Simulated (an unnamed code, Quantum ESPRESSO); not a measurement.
# Evanescent states of MgF2, fluorite type, lattice constant set to 4.636 Å, part 3 of 4

Aim: how fast states decay in the gap of MgF2, fluorite type, lattice constant set to 4.636 Å.

Quantum ESPRESSO 7.5; plane-wave DFT, LDA, GBRV ultrasoft pseudopotentials; cross-check by the unnamed code with PAW datasets.

So far. Step 2 (Self-consistent run): The run needed 8 iterations to bring the estimated error under 1e-09 Ry.

The structure was built from a prototype and need not be the compound's stable phase.

### 3. Complex band structure (continued)

Level of this step: complex band structure by pwcond; plane-wave DFT, LDA, GBRV ultrasoft pseudopotentials (Quantum ESPRESSO).

K across = (1/4, 0) in the cell's reciprocal vectors; values within 0.0025 1/Å of each other count once, columns are sorted by size at each energy, a dash where no further value was kept. Im kz of the slowest decaying states against energy, zero at the highest filled level of the SCF mesh:

```
energy (eV)  decay 1 (Å⁻¹)  decay 2 (Å⁻¹)  decay 3 (Å⁻¹)
      -1.96          0.257          0.699          0.763
      -1.40          0.853          0.926           1.90
      -0.84          0.459           0.51          0.917
      -0.28          0.238          0.784          0.837
       0.00          0.155          0.294          0.866
       0.56          0.333          0.372          0.986
       1.12          0.427          0.432           1.03
       1.68          0.469          0.503           1.05
       2.24            0.5          0.559           1.06
       2.80          0.524          0.603           1.07
       3.36           0.54           0.64           1.07
       3.64          0.546          0.655           1.07
       4.20          0.553          0.683           1.07
       4.76          0.554          0.706           1.06
       5.32          0.548          0.724           1.05
       5.88          0.534          0.739           1.04
       6.44          0.511          0.751           1.03
       7.00          0.475           0.76           1.01
       7.28          0.451          0.764           1.00
       7.84          0.385          0.769          0.981
       8.40          0.276          0.771          0.958
       8.96           0.77          0.932           1.01
```

### 4. Complex band structure, with epsproj = 0.001

How much does a setting matter? One run is repeated with a change.

File cbs.w.in:

```
&inputcond
  outdir = './out'
  prefixl = 'scf'
  band_file = 'cbs.w'
  ikind = 0
  ewind = 4.0
  epsproj = 0.001
  nz1 = 7
  energy0 = 8.96
  denergy = -0.28
/
4
  0.00000000 0.00000000 1.00000000
  0.50000000 0.00000000 1.00000000
  0.50000000 0.50000000 1.00000000
  0.25000000 0.00000000 1.00000000
40
```

Run with:

```sh
$ OMP_NUM_THREADS=1 mpirun -n 2 pwcond.x -in cbs.w.in > cbs.w.out
```

The program printed:

```text
[banner, memory and clock lines left out]
Program PWCOND v.7.5 starts
[citation notice left out]

[...]
./out/scf.save/

     IMPORTANT: XC functional enforced from input :
     Exchange-correlation= PZ
                           (   1   1   0   0   0   0   0)
     Any further DFT definition will be discarded
     Please, verify this is what you really want

     Reading collected, re-writing distributed wavefunctions

===== INPUT FILE containing the left lead =====

     GEOMETRY:

     lattice parameter (alat)  =       6.1948  a.u.
     the volume                =     336.1994 (a.u.)^3
     the cross section         =      38.3755 (a.u.)^2
     l of the unit cell        =       1.4142 (alat)
     number of atoms/cell      =            6
     number of atomic types    =            2

     crystal axes: (cart. coord. in units of alat)
               a(1) = (  1.0000  0.0000  0.0000 )
               a(2) = (  0.0000  1.0000  0.0000 )
               a(3) = (  0.0000  0.0000  1.4142 )

   Cartesian axes

     site n.     atom                  positions (alat units)
          1        Mg     tau(  1)=(  0.0000  0.0000  1.4142  )
          2        F      tau(  2)=(  0.5000  0.0000  0.3536  )
          3        F      tau(  3)=(  0.0000  0.5000  0.3536  )
          4        Mg     tau(  4)=(  0.5000  0.5000  0.7071  )
          5        F      tau(  5)=(  0.5000  0.0000  1.0607  )
          6        F      tau(  6)=(  0.0000  0.5000  1.0607  )

     nr1s                      =           25
     nr2s                      =           25
     nr3s                      =           36
     nr1sx                     =           25
     nr2sx                     =           25
     nr3sx                     =           36
     nr1                       =           27
     nr2                       =           27
     nr3                       =           40
     nr1x                      =           27
     nr2x                      =           27
     nr3x                      =           40

 _______________________________
  Radii of nonlocal spheres:

     type       ibeta     ang. mom.          radius (alat units)
       Mg         1         0                    0.2445
       Mg         2         0                    0.2445
       Mg         3         0                    0.2445
       Mg         4         1                    0.2445
       Mg         5         1                    0.2445
       Mg         6         2                    0.2445
       Mg         7         2                    0.2445
       F          1         0                    0.2279
       F          2         0                    0.2279
       F          3         1                    0.2279
       F          4         1                    0.2279
----- General information -----

----- Complex band structure calculation -----

     nrx                       =           25
     nry                       =           25
     nz1                       =            7

     energy0               =         9.0E+00
     denergy               =        -2.8E-01
     nenergy               =         40
     ecut2d                =         4.0E+01
     ewind                 =         4.0E+00
     epsproj               =         1.0E-03

     number of k_|| points=    4
                       cryst. coord.
        k(    1) = (   0.0000000   0.0000000), wk =   0.2500000
        k(    2) = (   0.5000000   0.0000000), wk =   0.2500000
        k(    3) = (   0.5000000   0.5000000), wk =   0.2500000
        k(    4) = (   0.2500000   0.0000000), wk =   0.2500000
----- Information about left lead -----

     nocros                   =           19
     noins                    =           51
     norb                     =           89
     norbf                    =           89
     nrz                      =           36

      iorb      type   ibeta   ang. mom.   m       position (alat)
        1        1       1        0        1   taunew(   1)=(  0.0000  0.0000  0.0000)
        2        1       2        0        1   taunew(   2)=(  0.0000  0.0000  0.0000)
[...]
89        1       7        2        5   taunew(  89)=(  0.0000  0.0000  1.4142)
 ngper, shell number =          121          20
 ngper, n2d =          121          63
---  E-Ef =    8.9600000  k =    0.0000000   0.0000000
---  ie =          1  ik =          1
 Nchannels of the left tip =            1
 Right moving states:
   k1(2pi/a)   k2(2pi/a)   E-Ef (eV)
   0.3737049  -0.0000000   8.9600000
 Left moving states:
   k1(2pi/a)   k2(2pi/a)   E-Ef (eV)
  -0.3737050   0.0000000   8.9600000

---  E-Ef =    8.6800000  k =    0.0000000   0.0000000
---  ie =          2  ik =          1
 Nchannels of the left tip =            1
 Right moving states:
   k1(2pi/a)   k2(2pi/a)   E-Ef (eV)
   0.3290705  -0.0000000   8.6800000
 Left moving states:
   k1(2pi/a)   k2(2pi/a)   E-Ef (eV)
  -0.3290706  -0.0000000   8.6800000
[... further energies and points left out ...]
---  E-Ef =   -1.6800000  k =    0.2500000   0.0000000
---  ie =         39  ik =          4
 Nchannels of the left tip =            1
 Right moving states:
   k1(2pi/a)   k2(2pi/a)   E-Ef (eV)
  -0.4257516   0.0000000  -1.6800000
 Left moving states:
   k1(2pi/a)   k2(2pi/a)   E-Ef (eV)
   0.4257517  -0.0000000  -1.6800000

---  E-Ef =   -1.9600000  k =    0.2500000   0.0000000
---  ie =         40  ik =          4
 Nchannels of the left tip =            2
 Right moving states:
   k1(2pi/a)   k2(2pi/a)   E-Ef (eV)
  -0.2516110   0.0000000  -1.9600000
  -0.4740336   0.0000000  -1.9600000
 Left moving states:
   k1(2pi/a)   k2(2pi/a)   E-Ef (eV)
   0.2516109  -0.0000000  -1.9600000
   0.4740336  -0.0000000  -1.9600000

[...]
```

The changed values were drawn from a wide range, not chosen for quality; the comparison shows what they did here together.

Beside the run it was changed from:

```
                                       quantity  this run  unchanged run  difference
peak of the smallest κ at the zone centre (Å⁻¹)     0.482          0.483     -0.0010
```

The physical values in this table move by up to 0.21 %.

### 5. Complex bands with pwcond.x, with nenergy = 0

One more run, with a changed input.

File cbs.bad.in:

```
&inputcond
  outdir = './out'
  prefixl = 'scf'
  band_file = 'cbs.bad'
  ikind = 0
  ewind = 4.0
  epsproj = 1e-05
  nz1 = 7
  energy0 = 8.96
  denergy = -0.28
/
4
  0.00000000 0.00000000 1.00000000
  0.50000000 0.00000000 1.00000000
  0.50000000 0.50000000 1.00000000
  0.25000000 0.00000000 1.00000000
0
```

Run with:

```sh
$ OMP_NUM_THREADS=1 mpirun -n 2 pwcond.x -in cbs.bad.in > cbs.bad.out
```

The program printed:

```text
[banner, memory and clock lines left out]
Program PWCOND v.7.5 starts
[citation notice left out]

[...]
./out/scf.save/

     IMPORTANT: XC functional enforced from input :
     Exchange-correlation= PZ
                           (   1   1   0   0   0   0   0)
     Any further DFT definition will be discarded
     Please, verify this is what you really want

     Reading collected, re-writing distributed wavefunctions

===== INPUT FILE containing the left lead =====

     GEOMETRY:

     lattice parameter (alat)  =       6.1948  a.u.
     the volume                =     336.1994 (a.u.)^3
     the cross section         =      38.3755 (a.u.)^2
     l of the unit cell        =       1.4142 (alat)
     number of atoms/cell      =            6
     number of atomic types    =            2

     crystal axes: (cart. coord. in units of alat)
               a(1) = (  1.0000  0.0000  0.0000 )
               a(2) = (  0.0000  1.0000  0.0000 )
               a(3) = (  0.0000  0.0000  1.4142 )

   Cartesian axes

     site n.     atom                  positions (alat units)
          1        Mg     tau(  1)=(  0.0000  0.0000  1.4142  )
          2        F      tau(  2)=(  0.5000  0.0000  0.3536  )
          3        F      tau(  3)=(  0.0000  0.5000  0.3536  )
          4        Mg     tau(  4)=(  0.5000  0.5000  0.7071  )
          5        F      tau(  5)=(  0.5000  0.0000  1.0607  )
          6        F      tau(  6)=(  0.0000  0.5000  1.0607  )

     nr1s                      =           25
     nr2s                      =           25
     nr3s                      =           36
     nr1sx                     =           25
     nr2sx                     =           25
     nr3sx                     =           36
     nr1                       =           27
     nr2                       =           27
     nr3                       =           40
     nr1x                      =           27
     nr2x                      =           27
     nr3x                      =           40

 _______________________________
  Radii of nonlocal spheres:

     type       ibeta     ang. mom.          radius (alat units)
       Mg         1         0                    0.2445
       Mg         2         0                    0.2445
       Mg         3         0                    0.2445
       Mg         4         1                    0.2445
       Mg         5         1                    0.2445
       Mg         6         2                    0.2445
       Mg         7         2                    0.2445
       F          1         0                    0.2279
       F          2         0                    0.2279
       F          3         1                    0.2279
       F          4         1                    0.2279
----- General information -----

----- Complex band structure calculation -----

     nrx                       =           25
     nry                       =           25
     nz1                       =            7

     energy0               =         9.0E+00
     denergy               =        -2.8E-01
     nenergy               =          0
     ecut2d                =         4.0E+01
     ewind                 =         4.0E+00
     epsproj               =         1.0E-05

     number of k_|| points=    4
                       cryst. coord.
        k(    1) = (   0.0000000   0.0000000), wk =   0.2500000
        k(    2) = (   0.5000000   0.0000000), wk =   0.2500000
        k(    3) = (   0.5000000   0.5000000), wk =   0.2500000
        k(    4) = (   0.2500000   0.0000000), wk =   0.2500000
----- Information about left lead -----

     nocros                   =           19
     noins                    =           51
     norb                     =           89
     norbf                    =           89
     nrz                      =           36

      iorb      type   ibeta   ang. mom.   m       position (alat)
        1        1       1        0        1   taunew(   1)=(  0.0000  0.0000  0.0000)
        2        1       2        0        1   taunew(   2)=(  0.0000  0.0000  0.0000)
[...]
89        1       7        2        5   taunew(  89)=(  0.0000  0.0000  1.4142)
 ngper, shell number =          121          20
 ngper, n2d =          121          88
 ngper, shell number =          124          29
 ngper, n2d =          124          94
 ngper, shell number =          120          15
 ngper, n2d =          120          88
 ngper, shell number =          122          51
 ngper, n2d =          122          92

[...]
```

The run finished, but its numbers are not taken as the system's. The fault: no energies.

(Part 3 of 4 ends here.)

[Logs are printed without paths, hosts, clocks, repeated set-up lines and the standing remarks that a program may print on its own settings, such as how far it seeks lower states.]

[Hosts, paths, dates, database ids (printed as entryN), source tags and the programs' standing remarks are cut or masked in the printed files.]

[Maps of the electrostatic potential energy from the unnamed code leave out the sawtooth potential of an applied field or a dipole correction, so their vacuum need not be flat; planar profiles and work functions include it.]
